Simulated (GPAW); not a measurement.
# Screening of a field by a 8-layer slab of W(100)

Wanted: the out-of-plane polarisability of a 8-layer slab of W(100).

Program: GPAW 26.7.0. Level of theory: GPAW, PAW setups; slab in vacuum, relaxation, in the first sound run; inputs show where later runs differ. Results are calculated unless marked as measured.

Report form: the programs' logs are mostly left out.

## (1) Starting point

The cell holds 8 atoms: 8 W. Its edges and angles: a = 3.160 Å, b = 3.160 Å, c = 29.060 Å, α = 90.0°, β = 90.0°, γ = 90.0°. Vacuum lies along c.

## (2) Relaxation

Forces are removed first; all later runs use this geometry. The lowest 4 atoms are held at bulk positions and keep their forces.

run.py

```python
import json
import numpy as np
from ase import Atoms
from ase.constraints import FixAtoms
from ase.optimize import BFGS
from gpaw import GPAW, PW

slab = Atoms(
    ['W', 'W', 'W', 'W', 'W', 'W', 'W', 'W'],
    positions=[
        [1.58000, 1.58000, 9.00000],
        [0.00000, 0.00000, 10.58000],
        [1.58000, 1.58000, 12.16000],
        [0.00000, 0.00000, 13.74000],
        [1.58000, 1.58000, 15.32000],
        [0.00000, 0.00000, 16.90000],
        [1.58000, 1.58000, 18.48000],
        [0.00000, 0.00000, 20.06000]],
    cell=[[3.16, 0.0, 0.0], [0.0, 3.16, 0.0], [0.0, 0.0, 29.06]],
    pbc=[True, True, False])

slab.calc = GPAW(mode=PW(400), xc='PBE', kpts={'size': (10, 10, 1), 'gamma': True},
                 occupations={'name': 'fermi-dirac', 'width': 0.1}, nbands='160%',
                 convergence={'density': 1e-05}, maxiter=200,
                 poissonsolver={'dipolelayer': 'xy'},
                 symmetry={'tolerance': 1e-3, 'extra_ids': [1, 1, 1, 1, 0, 0, 0, 0]}, txt='slab.txt')
result = {}
slab.set_constraint(FixAtoms([0, 1, 2, 3]))
path = []
opt = BFGS(slab, maxstep=0.2)
opt.attach(lambda: path.append((slab.get_potential_energy(), slab.positions.tolist(), slab.get_forces().tolist())))
result['relaxed'] = bool(opt.run(fmax=0.03, steps=40))
result['path'] = path
energy = slab.get_potential_energy()
fermi = slab.calc.get_fermi_level()
v = slab.calc.get_electrostatic_potential().mean((0, 1)) - fermi
n = slab.calc.get_pseudo_density().mean((0, 1))
L = slab.cell[2, 2]
z = np.arange(len(v)) * L / len(v)
low, high = slab.positions[:, 2].min(), slab.positions[:, 2].max()
below, above = np.interp([low - 6.8, high + 6.8], z, v)
slopes = [np.interp(x, z, np.gradient(v, z)) for x in (low - 6.8, high + 6.8)]
eps = np.array([[slab.calc.get_eigenvalues(k, s) for k in range(len(slab.calc.get_ibz_k_points()))]
                for s in range(slab.calc.get_number_of_spins())]) - fermi
top, bottom = eps[eps < 0].max(), eps[eps > 0].min()
dipole = slab.get_dipole_moment()[2]
print(f'energy {energy:.4f} eV, Fermi level {fermi:.4f} eV, dipole {dipole:.5f} e A')
print(f'potential 6.8 A off the faces, from the Fermi level: lower {below:.4f} eV, upper {above:.4f} eV')
print(f'slope of the potential there: lower {slopes[0]:.5f}, upper {slopes[1]:.5f} eV/A')
print(f'nearest levels on the mesh: {top:.4f} and {bottom:.4f} eV')
print('magnetic moment', round(slab.get_magnetic_moment(), 3))
result.update(energy=energy, fermi=fermi, dipole=dipole, below=below, above=above, slopes=slopes, edges=[top, bottom],
              z=z.tolist(), v=v.tolist(), n=n.tolist(), positions=slab.positions.tolist(),
              forces=slab.get_forces(apply_constraint=False).tolist(), moments=slab.get_magnetic_moments().tolist())
json.dump(result, open('result.json', 'w'))
```

Started as:

```console
OMP_NUM_THREADS=1 OPENBLAS_NUM_THREADS=1 python run.py
```

It took 20 min on 1 thread of Intel Xeon 6975P-C (Granite Rapids), shared host; peak memory 0.39 GiB.

Relaxation path:

```tsv
step	energy less that of the first step (eV)	largest force (eV/Å)
1	0.0000	1.6623
2	-0.0588	1.1813
3	-0.1229	0.3746
4	-0.1269	0.2384
5	-0.1286	0.1494
6	-0.1303	0.0366
7	-0.1303	0.0214
```

The atoms that moved most (Å):

```tsv
atom	dx	dy	dz	length
W7	0.000	0.000	0.077	0.077
W8	0.000	0.000	-0.077	0.077
W5	0.000	0.000	0.022	0.022
W6	0.000	0.000	0.021	0.021
```

Final coordinates:

```xyz
8
Lattice="3.1600 0.0000 0.0000 0.0000 3.1600 0.0000 0.0000 0.0000 29.0600" Properties=species:S:1:pos:R:3
W     1.5800    1.5800    9.0000
W     0.0000    0.0000   10.5800
W     1.5800    1.5800   12.1600
W     0.0000    0.0000   13.7400
W     1.5800    1.5800   15.3415
W     0.0000    0.0000   16.9206
W     1.5800    1.5800   18.5575
W     0.0000    0.0000   19.9826
```

This step gave:

```
dipole along the normal                    : 0.003951 e·Å
levels nearest the Fermi level on the mesh : -0.007745, 0.01617 eV from the Fermi level
upper work function                        : 4.119 eV
lower work function                        : 4.204 eV
```

The electrostatic potential energy of an electron (without an applied field's), less the Fermi level, planar mean oscillates, so the rows of the table below give means over windows of 1.61 Å about each position, cut where the curve ends. Its maxima inside the range that stand out by 2 % of the span (Å: eV): 9.8: -8.51, 11.4: -9.13, 12.9: -9.04, 14.5: -8.63, 16.1: -8.97, 17.8: -8.18, 19.3: -11.4. Its minima: 9.0: -19.9, 10.5: -20.6, 12.2: -20.7, 13.8: -20.5, 15.4: -20.5, 16.9: -20.5, 18.6: -20.7, 19.9: -20.2.

Electrostatic potential energy of an electron (without an applied field's), less the Fermi level, planar mean against z; means over each step:

z (Å), electrostatic potential energy of an electron (without an applied field's), less the Fermi level, planar mean (eV) and a bar from the least value:
```
     0.81        4.2 ##############################
     2.42        4.2 ##############################
     4.02        4.2 ##############################
     5.63        4.2 ##############################
     7.24        2.8 ############################
     8.85      -12.5 ####
    10.46      -14.4 #
    12.07      -14.5 
    13.68      -14.4 #
    15.29      -14.4 #
    16.90      -14.3 #
    18.51      -14.8 
    20.12      -12.9 ###
    21.73        2.7 ############################
    23.34        4.1 ##############################
    24.95        4.1 ##############################
    26.56        4.1 ##############################
    28.17        4.1 ##############################
```

The pseudo valence density, planar mean oscillates, so the rows of the table below give means over windows of 1.51 Å about each position, cut where the curve ends. Its maxima inside the range that stand out by 2 % of the span (Å: e/Å³): 9.0: 1.34, 10.5: 1.36, 12.1: 1.32, 13.8: 1.36, 15.3: 1.35, 17.0: 1.33, 18.5: 1.37, 20.0: 1.36. Its minima: 9.7: 0.546, 11.4: 0.522, 12.9: 0.522, 14.6: 0.521, 16.1: 0.521, 17.7: 0.493, 19.4: 0.659.

The pseudo valence density, planar mean by z; means over each step:

```tsv
z (Å)	pseudo valence density, planar mean (e/Å³)
3.78	1.7e-5
5.29	5.0e-4
6.80	0.0138
8.31	0.506
9.82	0.865
11.33	0.866
12.84	0.871
14.35	0.860
15.86	0.880
17.37	0.859
18.88	0.960
20.39	0.719
21.90	0.0262
23.41	9.4e-4
24.92	3.4e-5
```

The relaxation lowered the energy of the cell by 0.130 eV (energies extrapolated to zero smearing; the optimiser's log prints free energies). The largest force left on a free atom is 0.021 eV/Å.

## (3) The slab's potential

With the geometry fixed, the planar mean of the potential gives the vacuum level on each side.

This step: GPAW, PAW setups; slab in vacuum (GPAW 26.7.0).

Changes to run.py since step 2:

```diff
@@ -3,4 +3,2 @@
 from ase import Atoms
-from ase.constraints import FixAtoms
-from ase.optimize import BFGS
 from gpaw import GPAW, PW
@@ -14,6 +12,6 @@
         [0.00000, 0.00000, 13.74000],
-        [1.58000, 1.58000, 15.32000],
-        [0.00000, 0.00000, 16.90000],
-        [1.58000, 1.58000, 18.48000],
-        [0.00000, 0.00000, 20.06000]],
+        [1.58000, 1.58000, 15.34151],
+        [-0.00000, -0.00000, 16.92056],
+        [1.58000, 1.58000, 18.55746],
+        [-0.00000, 0.00000, 19.98260]],
     cell=[[3.16, 0.0, 0.0], [0.0, 3.16, 0.0], [0.0, 0.0, 29.06]],
@@ -25,10 +23,4 @@
                  poissonsolver={'dipolelayer': 'xy'},
-                 symmetry={'tolerance': 1e-3, 'extra_ids': [1, 1, 1, 1, 0, 0, 0, 0]}, txt='slab.txt')
+                 symmetry={'tolerance': 1e-3}, txt='slab.txt')
 result = {}
-slab.set_constraint(FixAtoms([0, 1, 2, 3]))
-path = []
-opt = BFGS(slab, maxstep=0.2)
-opt.attach(lambda: path.append((slab.get_potential_energy(), slab.positions.tolist(), slab.get_forces().tolist())))
-result['relaxed'] = bool(opt.run(fmax=0.03, steps=40))
-result['path'] = path
 energy = slab.get_potential_energy()
```

Elapsed: 4.4 min, on 1 thread; peak memory 0.39 GiB.

This step gave:

| Item | Value |
| --- | --- |
| dipole along the normal | 0.004910 e·Å |
| levels nearest the Fermi level on the mesh | -0.007743, 0.01617 eV from the Fermi level |

The electrostatic potential energy of an electron (without an applied field's), less the Fermi level, planar mean oscillates, so the rows of the table below give means over windows of 1.61 Å about each position, cut where the curve ends. Its maxima inside the range that stand out by 2 % of the span (Å: eV): 9.8: -8.51, 11.4: -9.13, 12.9: -9.04, 14.5: -8.63, 16.1: -8.97, 17.8: -8.18, 19.3: -11.4. Its minima: 9.0: -19.9, 10.5: -20.6, 12.2: -20.7, 13.8: -20.5, 15.4: -20.5, 16.9: -20.5, 18.6: -20.7, 19.9: -20.2.

Table of electrostatic potential energy of an electron (without an applied field's), less the Fermi level, planar mean by z; means over each step:

```tsv
z (Å)	electrostatic potential energy of an electron (without an applied field's), less the Fermi level, planar mean (eV)
0.81	4.20
2.42	4.20
4.02	4.20
5.63	4.16
7.24	2.76
8.85	-12.5
10.46	-14.4
12.07	-14.5
13.68	-14.4
15.29	-14.4
16.90	-14.3
18.51	-14.8
20.12	-12.9
21.73	2.70
23.34	4.08
24.95	4.12
26.56	4.12
28.17	4.12
```

The pseudo valence density, planar mean oscillates, so the rows of the table below give means over windows of 1.51 Å about each position, cut where the curve ends. Its maxima inside the range that stand out by 2 % of the span (Å: e/Å³): 9.0: 1.34, 10.5: 1.36, 12.1: 1.32, 13.8: 1.36, 15.3: 1.35, 17.0: 1.33, 18.5: 1.37, 20.0: 1.36. Its minima: 9.7: 0.546, 11.4: 0.522, 12.9: 0.522, 14.6: 0.521, 16.1: 0.521, 17.7: 0.493, 19.4: 0.659.

Pseudo valence density, planar mean against z; means over each step:

```tsv
z (Å)	pseudo valence density, planar mean (e/Å³)
3.78	1.7e-5
5.29	5.0e-4
6.80	0.0138
8.31	0.506
9.82	0.865
11.33	0.866
12.84	0.871
14.35	0.860
15.86	0.880
17.37	0.859
18.88	0.960
20.39	0.719
21.90	0.0262
23.41	9.4e-4
24.92	3.4e-5
```

Force by atom:

```tsv
atom	x (eV/Å)	y (eV/Å)	z (eV/Å)	size
W1	0.00	0.00	1.37	1.37
W2	0.00	0.00	-1.71	1.71
W3	0.00	0.00	0.09	0.09
W4	0.00	0.00	0.20	0.20
W5	0.00	0.00	-0.01	0.01
W6	0.00	0.00	0.02	0.02
W7	0.00	0.00	0.02	0.02
W8	0.00	0.00	0.02	0.02
```

The potential is flat to 7.9e-5 eV/Å where it is read, so the vacuum is wide enough.

## (4) In a field

A uniform field along the normal polarises the slab; the atoms stay fixed, so this is the electronic response alone.

Changes to run.py since step 3:

```diff
@@ -4,2 +4,3 @@
 from gpaw import GPAW, PW
+from gpaw.external import ConstantElectricField
 
@@ -23,2 +24,3 @@
                  poissonsolver={'dipolelayer': 'xy'},
+                 external=ConstantElectricField(-0.2, [0, 0, 1]),
                  symmetry={'tolerance': 1e-3}, txt='slab.txt')
```

Elapsed: 7.2 min, on 1 thread; peak memory 0.74 GiB.

Numbers from this step:

```yaml
dipole_along_the_normal: -0.1627 e·Å
levels_nearest_the_fermi_level_on_the_mesh: -0.006656, 0.01651 eV from the Fermi level
potential_below_the_slab_the_applied_field_s_own_ramp_left_out: 2.686 eV from the Fermi level
potential_above_the_slab_the_applied_field_s_own_ramp_left_out: 5.635 eV from the Fermi level
```

The electrostatic potential energy of an electron (without an applied field's), less the Fermi level, planar mean oscillates, so the rows of the table below give means over windows of 1.61 Å about each position, cut where the curve ends. Its maxima inside the range that stand out by 2 % of the span (Å: eV): 9.8: -9.46, 11.4: -9.75, 12.9: -9.36, 14.5: -8.63, 16.1: -8.64, 17.8: -7.54, 19.3: -10.5, 28.6: 5.63. Its minima: 9.0: -21.0, 10.5: -21.4, 12.2: -21.1, 13.8: -20.7, 15.4: -20.3, 16.9: -20.1, 18.5: -19.9, 19.9: -19.1.

The electrostatic potential energy of an electron (without an applied field's), less the Fermi level, planar mean by z; means over each step:

```tsv
z (Å)	electrostatic potential energy of an electron (without an applied field's), less the Fermi level, planar mean (eV)
0.81	2.86
2.42	2.69
4.02	2.69
5.63	2.65
7.24	1.33
8.85	-13.6
10.46	-15.2
12.07	-15.0
13.68	-14.6
15.29	-14.2
16.90	-13.9
18.51	-14.0
20.12	-11.8
21.73	4.11
23.34	5.58
24.95	5.63
26.56	5.63
28.17	5.54
```

Force by atom:

```tsv
atom	x (eV/Å)	y (eV/Å)	z (eV/Å)	size
W1	0.00	0.00	1.38	1.38
W2	0.00	0.00	-1.72	1.72
W3	0.00	0.00	0.09	0.09
W4	0.00	0.00	0.20	0.20
W5	0.00	0.00	0.00	0.00
W6	0.00	0.00	0.02	0.02
W7	0.00	0.00	0.02	0.02
W8	0.00	0.00	0.02	0.02
```

The dipole is now -0.163 e Å, against 0.0049 in the run without a field.

## (5) In a field

Changes to run.py since step 4:

```diff
@@ -24,3 +24,3 @@
                  poissonsolver={'dipolelayer': 'xy'},
-                 external=ConstantElectricField(-0.2, [0, 0, 1]),
+                 external=ConstantElectricField(-0.1, [0, 0, 1]),
                  symmetry={'tolerance': 1e-3}, txt='slab.txt')
```

The job ended after 7.3 min (1 thread; peak memory 0.74 GiB).

This step gave:

- dipole along the normal: -0.07899 e·Å
- levels nearest the Fermi level on the mesh: -0.007175, 0.01635 eV from the Fermi level
- potential below the slab, the applied field's own ramp left out: 3.444 eV from the Fermi level
- potential above the slab, the applied field's own ramp left out: 4.875 eV from the Fermi level

The electrostatic potential energy of an electron (without an applied field's), less the Fermi level, planar mean oscillates, so the rows of the table below give means over windows of 1.61 Å about each position, cut where the curve ends. Its maxima inside the range that stand out by 2 % of the span (Å: eV): 9.8: -8.98, 11.4: -9.44, 12.9: -9.20, 14.5: -8.63, 16.1: -8.81, 17.8: -7.86, 19.3: -10.9. Its minima: 9.0: -20.5, 10.5: -21.0, 12.2: -20.9, 13.8: -20.6, 15.4: -20.4, 16.9: -20.3, 18.5: -20.3, 19.9: -19.6.

The electrostatic potential energy of an electron (without an applied field's), less the Fermi level, planar mean by z; means over each step:

```tsv
z (Å)	electrostatic potential energy of an electron (without an applied field's), less the Fermi level, planar mean (eV)
0.81	3.53
2.42	3.44
4.02	3.44
5.63	3.41
7.24	2.04
8.85	-13.0
10.46	-14.8
12.07	-14.8
13.68	-14.5
15.29	-14.3
16.90	-14.1
18.51	-14.4
20.12	-12.4
21.73	3.41
23.34	4.83
24.95	4.87
26.56	4.88
28.17	4.83
```

Force by atom:

```tsv
atom	x (eV/Å)	y (eV/Å)	z (eV/Å)	size
W1	0.00	0.00	1.37	1.37
W2	0.00	0.00	-1.71	1.71
W3	0.00	0.00	0.09	0.09
W4	0.00	0.00	0.20	0.20
W5	0.00	0.00	-0.01	0.01
W6	0.00	0.00	0.02	0.02
W7	0.00	0.00	0.02	0.02
W8	0.00	0.00	0.02	0.02
```

The dipole is now -0.0790 e Å, against 0.0049 in the run without a field.

## (6) Field on

Changes to run.py since step 5:

```diff
@@ -24,3 +24,3 @@
                  poissonsolver={'dipolelayer': 'xy'},
-                 external=ConstantElectricField(-0.1, [0, 0, 1]),
+                 external=ConstantElectricField(-0.05, [0, 0, 1]),
                  symmetry={'tolerance': 1e-3}, txt='slab.txt')
```

Run time: 7.8 min. Hardware: 1 thread; peak memory 0.73 GiB.

The electrostatic potential energy of an electron (without an applied field's), less the Fermi level, planar mean oscillates, so the rows of the table below give means over windows of 1.61 Å about each position, cut where the curve ends. Its maxima inside the range that stand out by 2 % of the span (Å: eV): 9.8: -8.75, 11.4: -9.28, 12.9: -9.12, 14.5: -8.63, 16.1: -8.89, 17.8: -8.02, 19.3: -11.2. Its minima: 9.0: -20.2, 10.5: -20.8, 12.2: -20.8, 13.8: -20.6, 15.4: -20.4, 16.9: -20.4, 18.6: -20.5, 19.9: -19.9.

Table of electrostatic potential energy of an electron (without an applied field's), less the Fermi level, planar mean by z; means over each step:

```tsv
z (Å)	electrostatic potential energy of an electron (without an applied field's), less the Fermi level, planar mean (eV)
0.81	3.86
2.42	3.82
4.02	3.82
5.63	3.78
7.24	2.40
8.85	-12.8
10.46	-14.6
12.07	-14.7
13.68	-14.5
15.29	-14.4
16.90	-14.2
18.51	-14.6
20.12	-12.7
21.73	3.05
23.34	4.45
24.95	4.50
26.56	4.50
28.17	4.48
```

## (7) Field on

Changes to run.py since step 6:

```diff
@@ -24,3 +24,3 @@
                  poissonsolver={'dipolelayer': 'xy'},
-                 external=ConstantElectricField(-0.05, [0, 0, 1]),
+                 external=ConstantElectricField(0.05, [0, 0, 1]),
                  symmetry={'tolerance': 1e-3}, txt='slab.txt')
```

The job ended after 8.8 min (1 thread; peak memory 0.74 GiB).

## (8) Field on

Changes to run.py since step 7:

```diff
@@ -24,3 +24,3 @@
                  poissonsolver={'dipolelayer': 'xy'},
-                 external=ConstantElectricField(0.05, [0, 0, 1]),
+                 external=ConstantElectricField(0.1, [0, 0, 1]),
                  symmetry={'tolerance': 1e-3}, txt='slab.txt')
```

The job ended after 7.4 min (1 thread; peak memory 0.73 GiB).

The electrostatic potential energy of an electron (without an applied field's), less the Fermi level, planar mean oscillates, so the rows of the table below give means over windows of 1.61 Å about each position, cut where the curve ends. Its maxima inside the range that stand out by 2 % of the span (Å: eV): 0.8: 4.97, 9.8: -8.04, 11.4: -8.81, 12.9: -8.87, 14.5: -8.63, 16.1: -9.13, 17.8: -8.51, 19.3: -11.9. Its minima: 9.0: -19.4, 10.5: -20.2, 12.2: -20.4, 13.8: -20.5, 15.4: -20.6, 16.9: -20.8, 18.6: -21.1, 19.9: -20.7.

Table of electrostatic potential energy of an electron (without an applied field's), less the Fermi level, planar mean by z; means over each step:

z (Å), electrostatic potential energy of an electron (without an applied field's), less the Fermi level, planar mean (eV) and a bar from the least value:
```
     0.81        4.9 ##############################
     2.42        5.0 ##############################
     4.02        5.0 ##############################
     5.63        4.9 ##############################
     7.24        3.5 ############################
     8.85      -11.9 #####
    10.46      -14.0 ##
    12.07      -14.3 #
    13.68      -14.4 #
    15.29      -14.5 #
    16.90      -14.6 #
    18.51      -15.2 
    20.12      -13.5 ###
    21.73        2.0 ##########################
    23.34        3.3 ############################
    24.95        3.4 ############################
    26.56        3.4 ############################
    28.17        3.4 ############################
```

The dipole is now 0.0884 e Å, against 0.0049 in the run without a field.

## (9) In a field

Changes to run.py since step 8:

```diff
@@ -24,3 +24,3 @@
                  poissonsolver={'dipolelayer': 'xy'},
-                 external=ConstantElectricField(0.1, [0, 0, 1]),
+                 external=ConstantElectricField(0.2, [0, 0, 1]),
                  symmetry={'tolerance': 1e-3}, txt='slab.txt')
```

Elapsed: 8.6 min, on 1 thread; peak memory 0.74 GiB.

(Part 1 of 2 ends here.)

[Logs are printed without paths, hosts, clocks, repeated set-up lines and the standing remarks that a program may print on its own settings, such as how far it seeks lower states.]

[Hosts, paths, dates, database ids (printed as entryN), source tags and the programs' standing remarks are cut or masked in the printed files.]
